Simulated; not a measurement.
# Honeycomb PAs monolayer in a perpendicular field

Aim: how the honeycomb PAs monolayer screens a field along its normal, and what the field does to its bands. A positive field points along +c.

Calculated with an electronic-structure code; plane-wave DFT, PBE-D3(BJ), built-in PAW.

## Step 1: The starting structure

The cell holds 2 atoms: 1 As and 1 P. Cell: a = 3.440 Å, b = 3.440 Å, c = 33.620 Å, α = 90.0°, β = 90.0°, γ = 120.0°. Vacuum lies along c.

## Step 2: Relaxation

The starting cell is a guess, so the in-plane lattice and the atoms are relaxed first, with the slab cut off from its images along the normal.

The input, input.yaml:

```yaml
crystal:
  lattice:
    - [3.44, 0.0, 0.0]
    - [-1.72, 2.979127389, 0.0]
    - [0.0, 0.0, 33.6200000006]
  atoms:
    - { symbol: As, position: [0.6666666667, 0.3333333333, 0.4803688281] }
    - { symbol: P, position: [0.3333333333, 0.6666666667, 0.5196311719] }
  periodic: [true, true, false]
kpoints:
  mp_grid: { grid: [12, 12, 1] }
hamiltonian:
  xc: pbe
  dispersion: d3bj
scf:
  occupations: { method: fermi_dirac, width: 0.05 }
  convergence: { dr2_threshold: 1.0e-09 }
relax:
  f_tol: 0.004
  max_steps: 90
  cell: {}
output:
  write_potential: true
  write_density: true
  volumetric_format: npy
```

Run with:

```
$ dft run input.yaml --threads 2 --pin off --max-ram 3072MiB --backend cpu --events-out ev --progress --plain --runs-dir out
```

Numbers of over 12 decimals in the logs are rounded to 6 here.

The log of the run:

```text
Warning: relax.cell: scf.convergence.dr2_threshold = 1e-9 eV is looser than the 1.56076365083e-10 eV advised for a relaxation that steers and ends on the stress (1e-10 eV for each atom of the cell: 2, times the square of relax.cell.stress_2d_tol = 0.05 N/m over 11.3 Å (the atoms' height at the walk's start and 5 Å past either face), 4.417e-2 GPa, over a crystal's default 0.05). What an SCF threshold leaves in a stress goes as its square root, and in the free energy as the threshold itself, and one threshold admits the most on a small cell: [figures from the program's tests cut] Set scf.convergence.dr2_threshold to 1.56076365083e-10 eV or tighter. [rest of the remark cut]
Engine: dft, aarch64-unknown-linux-gnu
Pseudopotentials: kind: paw
Pseudopotential: As, paw, valence charge 15, recommended cutoff 420 eV (normal), As.paw
Pseudopotential: P, paw, valence charge 5, recommended cutoff 420 eV (normal), P.paw
Functional definition: PBE
  parameter kappa = 0.804
  parameter beta = 0.066725
  exchange = pbe_x(kappa = kappa, mu = beta*pi^2/3)
  correlation = pbe_c(beta = beta)
Crystal: 2 atoms, lattice volume = 344.544 Å³
Basis set: ecut = 420 eV, 6689 PW (Γ), exchange–correlation on 48×48×450 points (8 copies of the dense FFT grid, shifted against one another)
Bands: 14, of which v1, the nominal top of the filled ones, is band 10 counted from 1 (9 counted from 0)
Symmetry: 6 space group operations
Space group: P3m1 (ITA 156), of the structure as read, at distance tolerance 7.0e-5 Å
k-points: 19 of 144 (time reversal used)
Non-local potential: As, projectors of the file, l = 0: 2, l = 1: 2, l = 2: 3, l = 3: 1
Non-local potential: P, projectors of the file, l = 0: 2, l = 1: 2, l = 2: 2
PAW form: soft (Blöchl's): semilocal exchange-correlation on the pseudo side does not see the compensation charge
PAW one-centre angular grid: As, 590 points (default); XC on 64 Gauss nodes
PAW one-centre angular grid: P, 110 points (default); XC on 64 Gauss nodes
Initial density: superposition of atomic densities (neutral atoms: chi_scale 0, normalization atom), corrected by the library's trained network
Initial wavefunctions: pseudopotential atomic-orbital guess
Functional: x = pbe(κ = 0.804, μ = 0.219515), c = pbe(β = 0.066725)
SCF iter   1: F=—  HF=-5612.129961 eV  |F-HF|=—  |Δ(HF+E_count)|=         —  Δρ=1.07e-3  dr2=3.37e-2  ethr=1.77e-3  ⟨swp⟩=11.4  Hψ=2447  notcnv=0
preconditioner: auto → Resta (q_TF=auto, 1.698 Å⁻¹)  ε∞=1.4  [insulator: Δε(μ)=1.827 eV  Ē_g=9.723 eV  σ=0.050 eV  W_gap=1.00  n_scr=18 (ndim 8)  ℏωp=6.3 eV  f_vac=0.829  D(μ)=0.00/eV (n_scr^D=0)  ε∞_Penn≈1.4  vacuum switching on, ρ_ref=6.9e-3 e/Å³]
SCF iter   2: F=—  HF=-5612.142279 eV  |F-HF|=—  |Δ(HF+E_count)|=   1.23e-2  Δρ=1.94e-3  dr2=1.11e-1  ethr=1.68e-4  ⟨swp⟩=4.5  Hψ=709  notcnv=0
SCF iter   3: F=—  HF=-5612.128873 eV  |F-HF|=—  |Δ(HF+E_count)|=   1.34e-2  Δρ=3.32e-4  dr2=6.86e-4  ethr=1.68e-4  ⟨swp⟩=3.6  Hψ=450  notcnv=0
SCF iter   4: F=—  HF=-5612.129440 eV  |F-HF|=—  |Δ(HF+E_count)|=   5.68e-4  Δρ=1.07e-4  dr2=1.04e-4  ethr=3.43e-6  ⟨swp⟩=3.7  Hψ=645  notcnv=0
SCF iter   5: F=—  HF=-5612.129455 eV  |F-HF|=—  |Δ(HF+E_count)|=   1.45e-5  Δρ=4.37e-5  dr2=5.31e-6  ethr=5.22e-7  ⟨swp⟩=2.9  Hψ=516  notcnv=0
SCF iter   6: F=—  HF=-5612.129465 eV  |F-HF|=—  |Δ(HF+E_count)|=   1.02e-5  Δρ=9.84e-6  dr2=1.83e-6  ethr=2.66e-8  ⟨swp⟩=2.9  Hψ=449  notcnv=0
SCF iter   7: F=—  HF=-5612.129438 eV  |F-HF|=—  |Δ(HF+E_count)|=   2.67e-5  Δρ=1.11e-6  dr2=1.49e-8  ethr=9.17e-9  ⟨swp⟩=1.9  Hψ=356  notcnv=0
SCF iter   8: F=-5612.129438 eV  HF=-5612.129438 eV  |F-HF|=1.67e-9  |Δ(HF+E_count)|=   1.13e-8  Δρ=3.53e-7  dr2=3.60e-10  ethr=5.00e-12  ⟨swp⟩=9.8  Hψ=2079  notcnv=0
SCF 1 converged in 8 iterations: F = -5612.129438 eV  dr2 = 3.60e-10
  Residual-converged pass: ⟨swp⟩=1.1  Hψ=348  notcnv=0  max |occ|·‖R‖ = 7.0e-9 eV (tolerance 1.0e-8 eV)  dr2=3.60e-10  dr2_onsite=8.11e-11  max |Δocc| = 6.8e-21
  greatest PAW one-centre occupation: 0.999 electrons in one spin orbital (limit 2), on the As atom at site 0 (counted from 0), in its partial waves of l = 2
relax step   1: F+E_penalty+E_count = -5612.12943823 eV  Δ(F+E_penalty+E_count) = +0.000e0 eV  max|allowed force component| = 2.271e-3 eV/Å  Δτ_max = 0.0000 Å  P = -0.362 N/m  Ω = 344.544 Å³  fix = [c, alpha, beta]  reactions: c -0.000 N/m  (8 SCF iters, accepted)
Crystal: 2 atoms, lattice volume = 342.015 Å³
Basis set: ecut = 420 eV, 6665 PW (Γ), exchange–correlation on 48×48×450 points (8 copies of the dense FFT grid, shifted against one another)
Initial density: handed on by an earlier stage of this run
Initial wavefunctions: those handed on with the density
iter 1 solved again at ethr=1.44e-6 eV; its pass at ethr=3.10e-3 eV (dr2=2.89e-4 eV) is discarded
SCF iter   1: F=—  HF=-5612.130498 eV  |F-HF|=—  |Δ(HF+E_count)|=         —  Δρ=1.93e-4  dr2=2.84e-4  ethr=1.44e-6  ⟨swp⟩=3.3  Hψ=2129  notcnv=0
preconditioner: auto → Resta (q_TF=auto, 1.700 Å⁻¹)  ε∞=1.4  [insulator: Δε(μ)=1.762 eV  Ē_g=9.719 eV  σ=0.050 eV  W_gap=1.00  n_scr=18 (ndim 8)  ℏωp=6.3 eV  f_vac=0.825  D(μ)=0.00/eV (n_scr^D=0)  ε∞_Penn≈1.4  vacuum switching on, ρ_ref=6.9e-3 e/Å³]
SCF iter   2: F=—  HF=-5612.130395 eV  |F-HF|=—  |Δ(HF+E_count)|=   1.03e-4  Δρ=7.10e-5  dr2=2.23e-5  ethr=1.42e-6  ⟨swp⟩=2.4  Hψ=375  notcnv=0
SCF iter   3: F=—  HF=-5612.130402 eV  |F-HF|=—  |Δ(HF+E_count)|=   7.21e-6  Δρ=5.28e-5  dr2=6.78e-5  ethr=1.11e-7  ⟨swp⟩=3.1  Hψ=433  notcnv=0
SCF iter   4: F=—  HF=-5612.130395 eV  |F-HF|=—  |Δ(HF+E_count)|=   7.40e-6  Δρ=2.21e-5  dr2=2.68e-6  ethr=1.11e-7  ⟨swp⟩=1.9  Hψ=314  notcnv=0
SCF iter   5: F=—  HF=-5612.130391 eV  |F-HF|=—  |Δ(HF+E_count)|=   3.55e-6  Δρ=3.14e-6  dr2=2.92e-8  ethr=1.34e-8  ⟨swp⟩=2.2  Hψ=355  notcnv=0
SCF iter   6: F=—  HF=-5612.130365 eV  |F-HF|=—  |Δ(HF+E_count)|=   2.57e-5  Δρ=5.23e-7  dr2=7.46e-10  ethr=5.00e-12  ⟨swp⟩=10.3  Hψ=2192  notcnv=0
SCF iter   7: F=-5612.130365 eV  HF=-5612.130365 eV  |F-HF|=1.73e-11  |Δ(HF+E_count)|=  6.83e-10  Δρ=1.66e-7  dr2=7.93e-11  ethr=3.73e-12  ⟨swp⟩=7.1  Hψ=1594  notcnv=0
SCF 2 converged in 7 iterations: F = -5612.130365 eV  dr2 = 7.93e-11
relax step   2: F+E_penalty+E_count = -5612.13036533 eV  Δ(F+E_penalty+E_count) = -9.271e-4 eV  max|allowed force component| = 7.382e-2 eV/Å  Δτ_max = 0.0042 Å  P = -0.142 N/m  Ω = 342.015 Å³  energy of the carried Pulay correction = +4.010e-5 eV  fix = [c, alpha, beta]  reactions: c -0.000 N/m  (7 SCF iters, accepted)
Crystal: 2 atoms, lattice volume = 339.198 Å³
Basis set: ecut = 420 eV, 6629 PW (Γ), exchange–correlation on 48×48×450 points (8 copies of the dense FFT grid, shifted against one another)
iter 1 solved again at ethr=1.91e-6 eV; its pass at ethr=3.10e-3 eV (dr2=3.83e-4 eV) is discarded
SCF iter   1: F=—  HF=-5612.129133 eV  |F-HF|=—  |Δ(HF+E_count)|=         —  Δρ=3.16e-4  dr2=3.51e-4  ethr=1.91e-6  ⟨swp⟩=3.7  Hψ=2174  notcnv=0
preconditioner: auto → Resta (q_TF=auto, 1.702 Å⁻¹)  ε∞=1.4  [insulator: Δε(μ)=1.799 eV  Ē_g=9.798 eV  σ=0.050 eV  W_gap=1.00  n_scr=18 (ndim 8)  ℏωp=6.4 eV  f_vac=0.826  D(μ)=0.00/eV (n_scr^D=0)  ε∞_Penn≈1.4  vacuum switching on, ρ_ref=7.0e-3 e/Å³]
SCF iter   2: F=—  HF=-5612.129048 eV  |F-HF|=—  |Δ(HF+E_count)|=   8.51e-5  Δρ=1.41e-4  dr2=5.76e-5  ethr=1.76e-6  ⟨swp⟩=2.8  Hψ=392  notcnv=0
SCF iter   3: F=—  HF=-5612.129051 eV  |F-HF|=—  |Δ(HF+E_count)|=   2.88e-6  Δρ=4.17e-5  dr2=4.09e-5  ethr=2.88e-7  ⟨swp⟩=2.5  Hψ=430  notcnv=0
SCF iter   4: F=—  HF=-5612.129048 eV  |F-HF|=—  |Δ(HF+E_count)|=   2.88e-6  Δρ=2.84e-5  dr2=1.40e-5  ethr=2.04e-7  ⟨swp⟩=1.8  Hψ=308  notcnv=0
SCF iter   5: F=—  HF=-5612.129045 eV  |F-HF|=—  |Δ(HF+E_count)|=   2.61e-6  Δρ=1.10e-5  dr2=1.87e-6  ethr=6.98e-8  ⟨swp⟩=1.7  Hψ=313  notcnv=0
SCF iter   6: F=—  HF=-5612.129018 eV  |F-HF|=—  |Δ(HF+E_count)|=   2.69e-5  Δρ=2.06e-6  dr2=3.89e-8  ethr=9.33e-9  ⟨swp⟩=1.9  Hψ=326  notcnv=0
SCF iter   7: F=-5612.129018 eV  HF=-5612.129018 eV  |F-HF|=3.49e-10  |Δ(HF+E_count)|=   9.19e-9  Δρ=5.07e-7  dr2=6.64e-10  ethr=5.00e-12  ⟨swp⟩=10.3  Hψ=2108  notcnv=0
SCF 3 converged in 7 iterations: F = -5612.129018 eV  dr2 = 6.64e-10
  Residual-converged pass: ⟨swp⟩=1.1  Hψ=345  notcnv=0  max |occ|·‖R‖ = 6.9e-9 eV (tolerance 1.0e-8 eV)  dr2=6.64e-10  dr2_onsite=4.83e-11  max |Δocc| = 1.5e-21
relax step   3: F+E_penalty+E_count = -5612.12901820 eV  Δ(F+E_penalty+E_count) = +1.347e-3 eV  max|allowed force component| = 1.923e-1 eV/Å  Δτ_max = 0.0073 Å  P = +0.353 N/m  Ω = 339.198 Å³  energy of the carried Pulay correction = +8.510e-5 eV  fix = [c, alpha, beta]  (7 SCF iters, rejected (line search))
[...]
relax step   4: F+E_penalty+E_count = -5612.13064072 eV  Δ(F+E_penalty+E_count) = -2.754e-4 eV  max|allowed force component| = 1.147e-3 eV/Å  Δτ_max = 0.0020 Å  P = -0.003 N/m  Ω = 341.188 Å³  energy of the carried Pulay correction = +5.328e-5 eV  fix = [c, alpha, beta]  reactions: c -0.000 N/m  (7 SCF iters, accepted)
Initial wavefunctions: pseudopotential atomic-orbital guess (no wavefunctions were taken with the density)
iter 1 solved again at ethr=3.46e-6 eV; its pass at ethr=3.10e-3 eV (dr2=6.91e-4 eV) is discarded
SCF iter   1: F=—  HF=-5612.130619 eV  |F-HF|=—  |Δ(HF+E_count)|=         —  Δρ=3.26e-6  dr2=1.46e-8  ethr=3.46e-6  ⟨swp⟩=4.4  Hψ=3317  notcnv=0
eigensolver tolerance schedule: the retry pair's looser diagonalisation over-reported the residual by 47303.76 of it (diagonalisation noise at an unbounded share of the residual, at the tolerance the schedule requests for it); recorded, not acted on — ethr = c·dr2/N_el stays at c = 1.0e-1
preconditioner: auto → Resta (q_TF=auto, 1.700 Å⁻¹)  ε∞=1.4  [insulator: Δε(μ)=1.768 eV  Ē_g=9.738 eV  σ=0.050 eV  W_gap=1.00  n_scr=18 (ndim 8)  ℏωp=6.4 eV  f_vac=0.826  D(μ)=0.00/eV (n_scr^D=0)  ε∞_Penn≈1.4  vacuum switching on, ρ_ref=6.9e-3 e/Å³]
SCF iter   2: F=—  HF=-5612.130594 eV  |F-HF|=—  |Δ(HF+E_count)|=   2.54e-5  Δρ=1.24e-6  dr2=7.63e-9  ethr=7.31e-11  ⟨swp⟩=6.1  Hψ=979  notcnv=0
SCF iter   3: F=—  HF=-5612.130594 eV  |F-HF|=—  |Δ(HF+E_count)|=   4.28e-9  Δρ=8.34e-7  dr2=7.26e-9  ethr=3.82e-11  ⟨swp⟩=2.1  Hψ=461  notcnv=0
SCF iter   4: F=—  HF=-5612.130594 eV  |F-HF|=—  |Δ(HF+E_count)|=   2.60e-9  Δρ=8.81e-7  dr2=2.02e-8  ethr=3.63e-11  ⟨swp⟩=2.6  Hψ=471  notcnv=0  recentre
SCF iter   5: F=-5612.130594 eV  HF=-5612.130594 eV  |F-HF|=3.48e-10  |Δ(HF+E_count)|=   2.61e-9  Δρ=3.51e-7  dr2=7.52e-10  ethr=5.00e-12  ⟨swp⟩=13.3  Hψ=2500  notcnv=0
SCF 5 converged in 5 iterations: F = -5612.130594 eV  dr2 = 7.52e-10
relax step   5: F+E_penalty+E_count = -5612.13059402 eV  Δ(F+E_penalty+E_count) = +4.669e-5 eV  max|allowed force component| = 1.122e-3 eV/Å  Δτ_max = 0.0000 Å  P = -0.004 N/m  Ω = 341.188 Å³  fix = [c, alpha, beta]  reactions: c -0.000 N/m  stress off target by 3.87e-3 N/m on what of the cell is left free  SCF on the basis re-selected at this cell (its energy is not comparable with the rows above)  (5 SCF iters)
basis re-selected at this cell: Δ(F+E_penalty+E_count) = +4.669e-5 eV, ΔP = -0.001 N/m vs the last step (what re-selecting the basis moved, of the pressure what is left beyond the Pulay correction that the steps carried, after the strain that the cell walked since its last selection, with what the two solves' SCF thresholds leave and, on support functions, any second-order correction that the steps lacked; it is no m [...]
SCF converged after 5 iterations
Free energy (F): -5612.130594 eV
Harris-Foulkes:  -5612.130594 eV  (|F-HF|=3.48e-10)
Internal energy: -5612.130594 eV  (E = F + TS)
E sigma→0 (E₀):  -5612.130594 eV
Fermi energy:    -4.845968 eV
--- Per-component energies (eV) ---
  E_band       = -516.866716
  E_kinetic    = 171.152425
  E_local      = -28736.899288  (includes V_loc(G=0)·N_el)
  E_nonlocal   = -636.382884
  E_hartree    = 14299.361746
  E_xc         = -139.653736
  E_vxc        = -138.492350  (∫ρ·V_xc dr)
  E_paw        = -2404.194938  (= ΣΔE_a)
  E_vpaw       = 225.032283  (= ΣTr[D̂ρ^β])
  E_aug_tail   = 0.000011  (compensation charges beyond the density's cutoff)
  E_ewald      = 11834.908739
  E_disp       = -0.422670  (pairwise vdW)
  E_smearing   = -0.000000  (= −TS)
  E_closure    = 0.000000  (closes the sum)
  Σ components = -5612.130594   (vs F -5612.130594, Δ=0.00e0)
--- Forces (eV/Å), atoms counted from 1 ---
  atom   1  As     0.00000000     0.00000000     0.00112053
  atom   2  P      0.00000000    -0.00000000    -0.00112351
  max |Σ_I F_I| component: 2.98e-6 eV/Å
--- 2D stress c σ (N/m, compression-positive) ---
       -0.003866      -0.000000      -0.000000
       -0.000000      -0.003866      -0.000000
       -0.000000      -0.000000      -0.000000
  P = ½ c Tr σ = -0.0039 N/m
--- Band table (eV; the first three rows and the last of 19) ---
  k-point 0: bands = [... 6 lower, -12.4920, -6.2724, -5.7028, -5.7028, -2.8483, -1.9271, -1.9271, -0.7516]
  k-point 1: bands = [... 6 lower, -12.4459, -6.6019, -6.2152, -5.9327, -2.5017, -1.7801, -1.6717, -0.5968]
  k-point 2: bands = [... 6 lower, -12.3588, -8.0853, -6.4363, -6.0775, -3.0901, -1.1716, -0.9047, -0.1720]
  k-point 18: bands = [... 6 lower, -15.1905, -10.5663, -7.6656, -7.5983, -3.6713, -0.7539, -0.6194, 2.5878]
  the weakly bound empty levels are not read free of the cell's end (no_gap_told)
--- Relaxed structure (4 steps of the walk, 3 accepted, 1 SCFs on fresh bases) ---
  F+E_penalty+E_count = -5612.13059402 eV   max|allowed force component| = 1.122e-3 eV/Å   (the final SCF, on the basis selected at the relaxed cell)
  cell:  # Å, volume = 341.1876 Å³
    - [3.423201, 0.0, 0]
    - [-1.711601, 2.964579, 0]
    - [0, 0, 33.6200000006]
  atoms:
    - { symbol: As, position: [0.666667, 0.333333, 0.480304] }
    - { symbol: P, position: [0.333333, 0.666667, 0.519696] }
```

Wall time 22 s (2 threads of Arm Neoverse V1, shared host); peak memory 0.52 GiB.

Relaxation path:

```csv
step,energy less that of the first step (eV),largest force component (eV/Å),volume (Å³)
1,0.0000,0.0023,344.54
2,-0.0009,0.0738,342.01
3,0.0004,0.1923,339.20
4,-0.0012,0.0011,341.19
5*,-0.0012,0.0011,341.19
```

Relaxation steps marked * repeat the geometry before them on a plane-wave basis chosen anew for their cell, so energy and pressure can jump there. Relaxation step 3 was tried and not accepted.

Forces are held to the 6 operations that the run works with; a distortion that breaks them can't arise in this run.

```csv
cell as run,before,after,change
a (Å),3.440,3.423,-0.5 %
b (Å),3.440,3.423,-0.5 %
```

The relaxed structure:

```xyz
2
Lattice="3.4232 0.0000 0.0000 -1.7116 2.9646 0.0000 0.0000 0.0000 33.6200" Properties=species:S:1:pos:R:3
As    1.7116    0.9882   16.1478
P     0.0000    1.9764   17.4722
```

The lattice constant a goes from 3.440 to 3.423 Å.

(Continued in part 2 of 2.)

[Logs are printed without paths, hosts, clocks, repeated set-up lines and the standing remarks that a program may print on its own settings, such as how far it seeks lower states.]

[Hosts, paths, dates, database ids (printed as entryN), source tags and the programs' standing remarks are cut or masked in the printed files.]

[Maps of the electrostatic potential energy from the program leave out the sawtooth potential of an applied field or a dipole correction, so their vacuum need not be flat; planar profiles and work functions include it.]
